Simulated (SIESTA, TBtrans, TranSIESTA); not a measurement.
**11 atomic layers of GaAs(001), As-terminated, between Al(100) leads (relaxed at zero bias, lead layers held): electron transport**

A study of how the conductance of 11 atomic layers of GaAs(001), As-terminated, between Al(100) leads (relaxed at zero bias, lead layers held) changes with the level of theory. The current runs along the third cell vector; the first and last atoms are layers of the leads.

Main program and level: SIESTA 5.4.2, TranSIESTA 5.4.2 and TBtrans 5.4.2; PBE, numerical atomic orbitals (DZP), PseudoDojo norm-conserving files converted to PSML; other levels are named step by step, in the first sound run; inputs show where later runs differ.

Most raw output is cut from this account.

**1. The structure**

The cell holds 37 atoms: 26 Al, 6 As and 5 Ga. Cell: a = 4.040 Å, b = 4.040 Å, c = 41.575 Å, α = 90.0°, β = 90.0°, γ = 90.0°. Regions: left electrode layer, 8 atoms (8 Al); scattering region, 21 atoms (10 Al, 6 As and 5 Ga); right electrode layer, 8 atoms (8 Al). The structure's axis is c.

**2. Relaxation with the leads held**

Contact distances set the coupling to the leads, so they are relaxed before any transport step; the lead layers are held so that they stay copies of the electrode cell.

RELAX.fdf reads:

```
SystemLabel RELAX
NumberOfAtoms 37
NumberOfSpecies 3
%block ChemicalSpeciesLabel
  1 13 Al
  2 33 As
  3 31 Ga
%endblock ChemicalSpeciesLabel
LatticeConstant 1.0 Ang
%block LatticeVectors
  4.040000 0.000000 0.000000
  0.000000 4.040000 0.000000
  0.000000 0.000000 41.574798
%endblock LatticeVectors
AtomicCoordinatesFormat Ang
%block AtomicCoordinatesAndAtomicSpecies
  0.000000 0.000000 1.010000 1
  2.020000 2.020000 1.010000 1
  2.020000 0.000000 3.030000 1
  0.000000 2.020000 3.030000 1
  0.000000 0.000000 5.050000 1
  2.020000 2.020000 5.050000 1
  2.020000 0.000000 7.070000 1
  0.000000 2.020000 7.070000 1
  0.000000 0.000000 9.090000 1
  2.020000 2.020000 9.090000 1
  2.020000 0.000000 11.110000 1
  0.000000 2.020000 11.110000 1
  0.000000 0.000000 12.548749 2
  2.020000 0.000000 13.994479 3
  2.020000 2.020000 15.440209 2
  0.000000 2.020000 16.885939 3
  0.000000 0.000000 18.331669 2
  2.020000 0.000000 19.777399 3
  2.020000 2.020000 21.223129 2
  0.000000 2.020000 22.668859 3
  0.000000 0.000000 24.114588 2
  2.020000 0.000000 25.560318 3
  2.020000 2.020000 27.006048 2
  2.020000 0.000000 28.444798 1
  0.000000 2.020000 28.444798 1
  0.000000 0.000000 30.464798 1
  2.020000 2.020000 30.464798 1
  2.020000 0.000000 32.484798 1
  0.000000 2.020000 32.484798 1
  0.000000 0.000000 34.504798 1
  2.020000 2.020000 34.504798 1
  2.020000 0.000000 36.524798 1
  0.000000 2.020000 36.524798 1
  0.000000 0.000000 38.544798 1
  2.020000 2.020000 38.544798 1
  2.020000 0.000000 40.564798 1
  0.000000 2.020000 40.564798 1
%endblock AtomicCoordinatesAndAtomicSpecies
XC.Functional GGA
XC.Authors PBE
PAO.BasisSize DZP
PAO.EnergyShift 0.01 Ry
PAO.SplitNorm 0.15
Mesh.Cutoff 250 Ry
ElectronicTemperature 800 K
Spin non-polarized
MaxSCFIterations 70
SCF.MustConverge true
SCF.DM.Tolerance 0.001
SCF.H.Tolerance 0.01 eV
SCF.Mixer.Method Pulay
SCF.Mixer.Weight 0.05
SCF.Mixer.History 10
WriteMullikenPop 1
%block kgrid.MonkhorstPack
  4 0 0 0.0
  0 4 0 0.0
  0 0 1 0.0
%endblock kgrid.MonkhorstPack
Diag.ParallelOverK true
MD.TypeOfRun Broyden
MD.Steps 16
MD.MaxForceTol 0.08 eV/Ang
MD.MaxDispl 0.15 Ang
Geometry.Must.Converge false
WriteForces true
WriteMDXmol true
%block Geometry.Constraints
  atom [1 -- 8]
  atom [30 -- 37]
%endblock Geometry.Constraints
```

Run with:

```bash
$ OMP_NUM_THREADS=1 mpirun -n 4 siesta RELAX.fdf > relax.out
```

Wall time 20 min (4 MPI ranks of Arm Neoverse V1, shared host); peak memory 1.9 GiB.

Step by step:

```tsv
step	energy less that of the first step (eV)
1	0.0000
2	-0.4085
3	-0.9814
4	-1.0891
5	-1.1712
6	-1.2552
7	-1.2689
8	-1.3064
9	-1.3081
10	-1.3088
```

The atoms that moved most (Å):

```tsv
atom	dx	dy	dz	length
Al24	0.000	0.000	0.351	0.351
Al11	0.000	0.000	-0.344	0.344
Al27	0.000	0.000	0.205	0.205
Ga22	0.000	0.000	-0.193	0.193
Ga14	0.000	0.000	0.192	0.192
Al9	0.000	0.000	-0.184	0.184
Al25	0.000	0.000	0.172	0.172
Al12	0.000	0.000	-0.163	0.163
```

Final coordinates:

```xyz
37
Lattice="4.0400 0.0000 0.0000 0.0000 4.0400 0.0000 0.0000 0.0000 41.5748" Properties=species:S:1:pos:R:3 pbc="T T T"
Al    0.0000    0.0000    1.0100
Al    2.0200    2.0200    1.0100
Al    2.0200    0.0000    3.0300
Al    0.0000    2.0200    3.0300
Al    0.0000    0.0000    5.0500
Al    2.0200    2.0200    5.0500
Al    2.0200    0.0000    7.0700
Al    0.0000    2.0200    7.0700
Al    0.0000    0.0000    8.9057
Al    2.0200    2.0200    9.0011
Al    2.0200    0.0000   10.7661
Al    0.0000    2.0200   10.9470
As    0.0000    0.0000   12.6430
Ga    2.0200    0.0000   14.1869
As    2.0200    2.0200   15.5905
Ga    0.0000    2.0200   17.0006
As    0.0000    0.0000   18.3918
Ga    2.0200    0.0000   19.7770
As    2.0200    2.0200   21.1647
Ga    0.0000    2.0200   22.5533
As    0.0000    0.0000   23.9566
Ga    2.0200    0.0000   25.3672
As    2.0200    2.0200   26.9186
Al    2.0200    0.0000   28.7961
Al    0.0000    2.0200   28.6167
Al    0.0000    0.0000   30.5710
Al    2.0200    2.0200   30.6702
Al    2.0200    0.0000   32.5394
Al    0.0000    2.0200   32.5548
Al    0.0000    0.0000   34.5048
Al    2.0200    2.0200   34.5048
Al    2.0200    0.0000   36.5248
Al    0.0000    2.0200   36.5248
Al    0.0000    0.0000   38.5448
Al    2.0200    2.0200   38.5448
Al    2.0200    0.0000   40.5648
Al    0.0000    2.0200   40.5648
```

Numbers from this step:

| Property | Result |
| --- | --- |
| free energy | -29349.7062 eV |
| Fermi energy | -4.265 eV |
| orbitals | 536 |
| largest force component on a free atom | 0.06139 eV/Å |
| geometry steps | 11 |

The path lists 10 of the run's 11 geometries; the energy of the last one is missing from the table. From the first geometry to the last the energy changes by -1.31 eV.

**3. The electrode**

This step: PBE, numerical atomic orbitals (DZP), PseudoDojo norm-conserving files converted to PSML; periodic bulk run (SIESTA 5.4.2).

System of this step: principal layer of the lead. It takes space group Fm-3m (No. 225, cubic). Conventional cell: a = 4.040 Å, b = 4.040 Å, c = 4.040 Å, α = 90.00°, β = 90.00°, γ = 90.00°. Al has 12 Al at 2.86 Å nearest.

First the electrode alone: a periodic run of one principal layer, saved for the self-energies. Its Fermi level is the reference for all that follows.

ELEC.fdf reads:

```
SystemLabel ELEC
NumberOfAtoms 8
NumberOfSpecies 3
%block ChemicalSpeciesLabel
  1 13 Al
  2 33 As
  3 31 Ga
%endblock ChemicalSpeciesLabel
LatticeConstant 1.0 Ang
%block LatticeVectors
  4.040000 0.000000 0.000000
  0.000000 4.040000 0.000000
  0.000000 0.000000 8.080000
%endblock LatticeVectors
AtomicCoordinatesFormat Ang
%block AtomicCoordinatesAndAtomicSpecies
  0.000000 0.000000 1.010000 1
  2.020000 2.020000 1.010000 1
  2.020000 0.000000 3.030000 1
  0.000000 2.020000 3.030000 1
  0.000000 0.000000 5.050000 1
  2.020000 2.020000 5.050000 1
  2.020000 0.000000 7.070000 1
  0.000000 2.020000 7.070000 1
%endblock AtomicCoordinatesAndAtomicSpecies
XC.Functional GGA
XC.Authors PBE
PAO.BasisSize DZP
PAO.EnergyShift 0.01 Ry
PAO.SplitNorm 0.15
Mesh.Cutoff 250 Ry
ElectronicTemperature 300 K
Spin non-polarized
MaxSCFIterations 200
SCF.MustConverge true
SCF.DM.Tolerance 0.0001
SCF.H.Tolerance 0.001 eV
SCF.Mixer.Method Pulay
SCF.Mixer.Weight 0.05
SCF.Mixer.History 10
WriteMullikenPop 1
%block kgrid.MonkhorstPack
  6 0 0 0.0
  0 6 0 0.0
  0 0 12 0.0
%endblock kgrid.MonkhorstPack
Diag.ParallelOverK true
TS.HS.Save true
TS.DE.Save true
```

Run with:

```bash
$ OMP_NUM_THREADS=1 mpirun -n 4 siesta ELEC.fdf > dzp.lead.out
```

Wall time 16 s (4 MPI ranks); peak memory 0.91 GiB.

Numbers from this step:

* free energy: -503.9435 eV
* Fermi energy: -4.674 eV
* orbitals: 104
* largest coupling past the next principal layer: 0 eV

SIESTA lists orbital radii in bohr. The longest on the lead's atoms, 7.97 bohr, is 4.22 Å, so two such orbitals overlap up to 8.43 Å; the nearest atoms of layers two apart are 10.30 Å apart. The projectors of the pseudopotentials let the Hamiltonian reach a little farther than the overlap.

The open system couples each principal layer to its neighbours alone. The stored Hamiltonian has no element past the next layer.

**4. The junction at zero bias**

This step: PBE, numerical atomic orbitals (DZP), PseudoDojo norm-conserving files converted to PSML; open system by non-equilibrium Green functions (TranSIESTA 5.4.2).

System of this step: 11 atomic layers of GaAs(001), As-terminated, between Al(100) leads as built, then relaxed. The cell holds 37 atoms: 26 Al, 6 As and 5 Ga. Cell: a = 4.040 Å, b = 4.040 Å, c = 41.575 Å, α = 90.0°, β = 90.0°, γ = 90.0°. Regions: left electrode layer, 8 atoms (8 Al); scattering region, 21 atoms (10 Al, 6 As and 5 Ga); right electrode layer, 8 atoms (8 Al). The structure's axis is c.

Now the junction itself. A periodic cycle gives a start, then the density is found from Green functions with open boundaries, summed on a complex contour that starts below the deepest valence shell.

DEV.fdf reads:

```
SystemLabel DEV
NumberOfAtoms 37
NumberOfSpecies 3
%block ChemicalSpeciesLabel
  1 13 Al
  2 33 As
  3 31 Ga
%endblock ChemicalSpeciesLabel
LatticeConstant 1.0 Ang
%block LatticeVectors
  4.040000 0.000000 0.000000
  0.000000 4.040000 0.000000
  0.000000 0.000000 41.574798
%endblock LatticeVectors
AtomicCoordinatesFormat Ang
%block AtomicCoordinatesAndAtomicSpecies
  0.000000 0.000000 1.010000 1
  2.020000 2.020000 1.010000 1
  2.020000 0.000000 3.030000 1
  0.000000 2.020000 3.030000 1
  0.000000 0.000000 5.050000 1
  2.020000 2.020000 5.050000 1
  2.020000 0.000000 7.070000 1
  0.000000 2.020000 7.070000 1
  0.000000 0.000000 8.905680 1
  2.020000 2.020000 9.001085 1
  2.020000 -0.000000 10.766076 1
  -0.000000 2.020000 10.946999 1
  0.000002 0.000000 12.643014 2
  2.020001 -0.000000 14.186917 3
  2.020002 2.020001 15.590541 2
  -0.000005 2.020001 17.000628 3
  0.000005 -0.000001 18.391754 2
  2.020001 0.000001 19.777039 3
  2.020001 2.020002 21.164723 2
  0.000001 2.019998 22.553290 3
  -0.000003 0.000002 23.956597 2
  2.020002 -0.000001 25.367189 3
  2.020003 2.019998 26.918635 2
  2.020000 -0.000000 28.796144 1
  0.000000 2.020000 28.616652 1
  0.000000 0.000000 30.570980 1
  2.020000 2.020000 30.670156 1
  2.020000 0.000000 32.539417 1
  0.000000 2.020000 32.554793 1
  0.000000 0.000000 34.504798 1
  2.020000 2.020000 34.504798 1
  2.020000 0.000000 36.524798 1
  0.000000 2.020000 36.524798 1
  0.000000 0.000000 38.544798 1
  2.020000 2.020000 38.544798 1
  2.020000 0.000000 40.564798 1
  0.000000 2.020000 40.564798 1
%endblock AtomicCoordinatesAndAtomicSpecies
XC.Functional GGA
XC.Authors PBE
PAO.BasisSize DZP
PAO.EnergyShift 0.01 Ry
PAO.SplitNorm 0.15
Mesh.Cutoff 250 Ry
ElectronicTemperature 300 K
Spin non-polarized
MaxSCFIterations 200
SCF.MustConverge true
SCF.DM.Tolerance 0.002
SCF.H.Tolerance 0.03 eV
TS.SCF.DM.Tolerance 0.0001
TS.SCF.H.Tolerance 2.205e-04 Ry
SCF.Mixer.Method Pulay
SCF.Mixer.Weight 0.05
SCF.Mixer.History 10
WriteMullikenPop 1
%block kgrid.MonkhorstPack
  6 0 0 0.0
  0 6 0 0.0
  0 0 2 0.0
%endblock kgrid.MonkhorstPack
%block TS.Elecs
  Left
  Right
%endblock TS.Elecs
%block TS.Elec.Left
  HS ELEC.TSHS
  DM-init bulk
  chemical-potential Left
  semi-inf-direction -A3
  electrode-position 1
  bulk true
  Eta 0.0001 eV
  Out-of-core true
  tbt.Out-of-core false
%endblock TS.Elec.Left
%block TS.Elec.Right
  HS ELEC.TSHS
  DM-init bulk
  chemical-potential Right
  semi-inf-direction +A3
  electrode-position end -1
  bulk true
  Eta 0.0001 eV
  Out-of-core true
  tbt.Out-of-core false
%endblock TS.Elec.Right
%block TS.ChemPots
  Left
  Right
%endblock TS.ChemPots
%block TS.ChemPot.Left
  mu V/2
  contour.eq
    begin
      C-Left
      T-Left
    end
%endblock TS.ChemPot.Left
%block TS.Contour.C-Left
  part circle
  from -60.0 eV + V/2 to -10 kT + V/2
  points 40
  method g-legendre
%endblock TS.Contour.C-Left
%block TS.Contour.T-Left
  part tail
  from prev to inf
  points 10
  method g-fermi
%endblock TS.Contour.T-Left
%block TS.ChemPot.Right
  mu -V/2
  contour.eq
    begin
      C-Right
      T-Right
    end
%endblock TS.ChemPot.Right
%block TS.Contour.C-Right
  part circle
  from -60.0 eV - V/2 to -10 kT - V/2
  points 40
  method g-legendre
%endblock TS.Contour.C-Right
%block TS.Contour.T-Right
  part tail
  from prev to inf
  points 10
  method g-fermi
%endblock TS.Contour.T-Right
TS.Elecs.Neglect.Principal true
TS.Contours.Eq.Pole 2.5 eV
%block TS.Contours.nEq
  neq
%endblock TS.Contours.nEq
%block TS.Contour.nEq.neq
  part line
  from -|V|/2 - 5 kT to |V|/2 + 5 kT
  delta 0.02 eV
  method mid-rule
%endblock TS.Contour.nEq.neq
Diag.ParallelOverK true
SaveElectrostaticPotential true
DM.UseSaveDM true
SolutionMethod transiesta
TS.Voltage 0 eV
TS.SCF.dQ.Converge false
TS.Contours.nEq.Eta 0.005 eV
```

Run with:

```bash
$ OMP_NUM_THREADS=1 mpirun -n 4 siesta DEV.fdf > dzp.scf0.out
```

Wall time 19 min (4 MPI ranks); peak memory 1.8 GiB.

This step gave:

* orbitals: 536
* excess charge of the open region: -0.0195 e

The open region is not held to a fixed charge; it ends 0.019 electron under neutrality, which is small.

**5. T(E) at 0 V**

This step: PBE, numerical atomic orbitals (DZP), PseudoDojo norm-conserving files converted to PSML; open system by non-equilibrium Green functions (TBtrans 5.4.2).

With the Hamiltonian fixed, the transmission follows on an energy grid along the real axis; no further self-consistency is needed.

TBT.fdf reads:

```
TS.Voltage 0 eV
%block TBT.k
  12 0 0 0.0
  0 12 0 0.0
  0 0 1 0.0
%endblock TBT.k
%block TBT.Contour.line
  from -0.62 eV to 0.62 eV
  delta 0.04 eV
  method mid-rule
%endblock TBT.Contour.line
TBT.T.Bulk true
TBT.DOS.Gf true
TBT.T.Eig 0
TBT.Elecs.Eta 0.0001 eV
%include DEV.fdf
```

Run with:

```bash
$ OMP_NUM_THREADS=1 mpirun -n 4 tbtrans TBT.fdf > dzp.tbt0.out
```

It took 87 s on 4 MPI ranks; peak memory 0.27 GiB.

Numbers from this step:

- transmission at the Fermi level: 0.03579
- open channels of the lead: 3.173
- conductance: 0.03742 G₀
- conductance per area: 1.78e13 S/m²

One spin. Table of transmission by energy, zero at the Fermi level:

energy (eV), transmission and a bar from the least value:
```
   -0.600     0.0200 ##
   -0.560     0.0171 
   -0.480     0.0200 ##
   -0.440     0.0223 ###
   -0.360     0.0312 ########
   -0.320     0.0329 #########
   -0.240     0.0512 ####################
   -0.200     0.0514 ####################
   -0.160     0.0636 ###########################
   -0.080     0.0413 ##############
   -0.040     0.0381 ############
    0.000     0.0358 ###########
    0.040     0.0351 ##########
    0.080     0.0417 ##############
    0.160     0.0425 ###############
    0.200     0.0471 ##################
    0.240     0.0495 ###################
    0.320     0.0555 ######################
    0.360     0.0685 ##############################
    0.440     0.0594 #########################
    0.480     0.0587 ########################
    0.560     0.0611 ##########################
    0.600     0.0670 #############################
```

At the mean Fermi level; k in fractions of b1, b2. Transmission by k, the first 40 of 74 rows:

```tsv
k1	k2	weight	t
-0.4167	0	0.01389	0.01829
-0.3333	0	0.01389	0.167
-0.25	0	0.01389	0.1245
-0.1667	0	0.01389	0.08076
-0.08333	0	0.01389	0.4493
0	0	0.006944	0.5668
0.5	0	0.006944	3.01e-5
-0.4167	0.08333	0.01389	0.001388
-0.3333	0.08333	0.01389	0.04127
-0.25	0.08333	0.01389	0.003933
-0.1667	0.08333	0.01389	0.00336
-0.08333	0.08333	0.01389	0.03755
0	0.08333	0.01389	0.4984
0.08333	0.08333	0.01389	0.03755
0.1667	0.08333	0.01389	0.00336
0.25	0.08333	0.01389	0.003933
0.3333	0.08333	0.01389	0.04127
0.4167	0.08333	0.01389	0.001388
0.5	0.08333	0.01389	1.45e-4
-0.4167	0.1667	0.01389	7.85e-4
-0.3333	0.1667	0.01389	0.001764
-0.25	0.1667	0.01389	0.005082
-0.1667	0.1667	0.01389	0.008448
-0.08333	0.1667	0.01389	0.004
0	0.1667	0.01389	0.09256
0.08333	0.1667	0.01389	0.004
0.1667	0.1667	0.01389	0.008448
0.25	0.1667	0.01389	0.005082
0.3333	0.1667	0.01389	0.001764
0.4167	0.1667	0.01389	7.85e-4
0.5	0.1667	0.01389	0.001875
-0.4167	0.25	0.01389	7.99e-4
-0.3333	0.25	0.01389	0.007553
-0.25	0.25	0.01389	0.003795
-0.1667	0.25	0.01389	0.005314
-0.08333	0.25	0.01389	0.003281
0	0.25	0.01389	0.1462
0.08333	0.25	0.01389	0.003281
0.1667	0.25	0.01389	0.005314
0.25	0.25	0.01389	0.003795
```

Mulliken DOS an atom, one spin over height of the atomic layer and energy from the Fermi level.

Ten even steps from '_' (0.01 states/eV) to '@' (0.88 states/eV), each cell a mean:
```
..::....______________....::....
..::....______________....::....
::::::::______________....::::..
::::....______________....::....
..::....______________....::....
::::....______________....::::..
..::....______________....::....
::::::::..____________....::....
::::....______________....::::..
::::....______________....::::::
..::....______________....::::..
......________________......::..
..::..__________________....::..
..::....____________......::::::
::--::::______________....::::..
++@@@@@@--____________....::::..
......__________________........
......__________________........
......__________________....::..
......__________________....::..
......__________________........
......__________________....::..
```
Columns: height of the atomic layer (Å) from 8.95 to 32.5 (not evenly spaced); rows upwards: energy from the Fermi level (eV) from -0.6 to 0.6.

One spin. Table of open channels of the lead by energy, zero at the Fermi level:

```tsv
energy (eV)	open channels of the lead
-0.600	3.06
-0.560	3.01
-0.480	3.01
-0.440	3.01
-0.360	3.12
-0.320	3.14
-0.240	3.20
-0.200	3.26
-0.160	3.26
-0.080	3.31
-0.040	3.31
0.000	3.17
0.040	3.23
0.080	3.23
0.160	3.13
0.200	3.13
0.240	3.13
0.320	3.35
0.360	3.35
0.440	3.30
0.480	3.33
0.560	3.55
0.600	3.66
```

One spin; device region. The density of states, device by energy, zero at the Fermi level; read off at these points:

```tsv
energy (eV)	density of states, device (states/eV)
-0.600	2.28
-0.560	2.20
-0.520	2.19
-0.480	2.28
-0.440	2.39
-0.400	2.36
-0.360	2.29
-0.320	2.27
-0.280	2.27
-0.240	9.17
-0.200	2.42
-0.160	3.44
-0.120	2.57
-0.080	2.44
-0.040	2.39
0.000	2.50
0.040	2.47
0.080	2.68
0.120	2.61
0.160	2.65
0.200	3.38
0.240	2.64
0.280	2.52
0.320	2.96
0.360	2.77
0.400	2.75
0.440	2.94
0.480	3.15
0.520	2.69
0.560	2.65
0.600	2.71
```

The conductance is 0.0374 G0. By hand: With G0 = 2e²/h = 77.48 µS, G = 0.0374 × 77.48 µS = 2.90 µS, a resistance of 345 kΩ a cell. Per area that is a resistance of 0.0563 Ω µm². The largest transmission lies at normal incidence, 0.57.

**6. The junction at zero bias, case periodic cell**

This step: PBE, numerical atomic orbitals (DZP), PseudoDojo norm-conserving files converted to PSML; periodic run of the junction (SIESTA 5.4.2).

Changed here: periodic cell. A periodic run needs no contour and no self-energies in its cycle; at zero bias it agrees with the open one where the leads screen well.

DEV.fdf: that of step 4 with these lines changed.

```diff
@@ -64,6 +64,4 @@
 SCF.MustConverge true
-SCF.DM.Tolerance 0.002
-SCF.H.Tolerance 0.03 eV
-TS.SCF.DM.Tolerance 0.0001
-TS.SCF.H.Tolerance 2.205e-04 Ry
+SCF.DM.Tolerance 0.0001
+SCF.H.Tolerance 0.001 eV
 SCF.Mixer.Method Pulay
@@ -161,5 +159,3 @@
 DM.UseSaveDM true
-SolutionMethod transiesta
-TS.Voltage 0 eV
-TS.SCF.dQ.Converge false
-TS.Contours.nEq.Eta 0.005 eV
+SolutionMethod diagon
+TS.HS.Save true
```

Run with:

```bash
$ OMP_NUM_THREADS=1 mpirun -n 4 siesta DEV.fdf > periodic.scf0.out
```

Wall time 5 min (4 MPI ranks); peak memory 1.8 GiB.

Counted from each run's Fermi level, the end layer's on-site energies lie 0.065 eV from those of the bulk electrode, a step that scatters a little.

**7. Transmission at zero bias, case periodic cell**

This step: PBE, numerical atomic orbitals (DZP), PseudoDojo norm-conserving files converted to PSML; Hamiltonian of the periodic cell between leads' self-energies (TBtrans 5.4.2).

TBT.fdf: that of step 5 with these lines changed.

```diff
@@ -1,2 +1,3 @@
 TS.Voltage 0 eV
+TBT.HS DEV.TSHS
 %block TBT.k
```

Run with:

```bash
$ OMP_NUM_THREADS=1 mpirun -n 4 tbtrans TBT.fdf > periodic.tbt0.out
```

It took 87 s on 4 MPI ranks; peak memory 0.27 GiB.

One spin. The transmission by energy, zero at the Fermi level:

```tsv
energy (eV)	transmission
-0.600	0.0190
-0.560	0.0166
-0.520	0.0177
-0.480	0.0188
-0.440	0.0219
-0.400	0.0320
-0.360	0.0346
-0.320	0.0371
-0.280	0.0422
-0.240	0.0493
-0.200	0.0524
-0.160	0.0536
-0.120	0.0415
-0.080	0.0373
-0.040	0.0344
0.000	0.0341
0.040	0.0345
0.080	0.0406
0.120	0.0655
0.160	0.0465
0.200	0.0443
0.240	0.0429
0.280	0.0466
0.320	0.0641
0.360	0.0685
0.400	0.0629
0.440	0.0607
0.480	0.0479
0.520	0.0553
0.560	0.0584
0.600	0.0638
```

The conductance is 0.0358 G0, 4.4 % under that of the case PBE, DZP. Per area that is a resistance of 0.0589 Ω µm².

**8. Self-consistent junction, 0 V, case basis SZP, periodic cell**

This step: PBE, numerical atomic orbitals (SZP), PseudoDojo norm-conserving files converted to PSML; periodic run of the junction (SIESTA 5.4.2).

Changed here: basis SZP, periodic cell. A smaller basis is cheaper as a rule and a larger one more complete; the conductance shows what that is worth. The electrode was run again at this level first.

DEV.fdf: that of step 6 with these lines changed.

```diff
@@ -56,3 +56,3 @@
 XC.Authors PBE
-PAO.BasisSize DZP
+PAO.BasisSize SZP
 PAO.EnergyShift 0.01 Ry
```

Run with:

```bash
$ OMP_NUM_THREADS=1 mpirun -n 4 siesta DEV.fdf > szp.scf0.out
```

Wall time 2.7 min (4 MPI ranks); peak memory 1.5 GiB.

Counted from each run's Fermi level, the end layer's on-site energies lie 0.068 eV from those of the bulk electrode, a step that scatters a little. The largest force on an atom between the electrode layers is 0.43 eV/Å.

[end of part 1 of 2]

[Logs are printed without paths, hosts, clocks, repeated set-up lines and the standing remarks that a program may print on its own settings, such as how far it seeks lower states.]

[Hosts, paths, dates, database ids (printed as entryN), source tags and the programs' standing remarks are cut or masked in the printed files.]
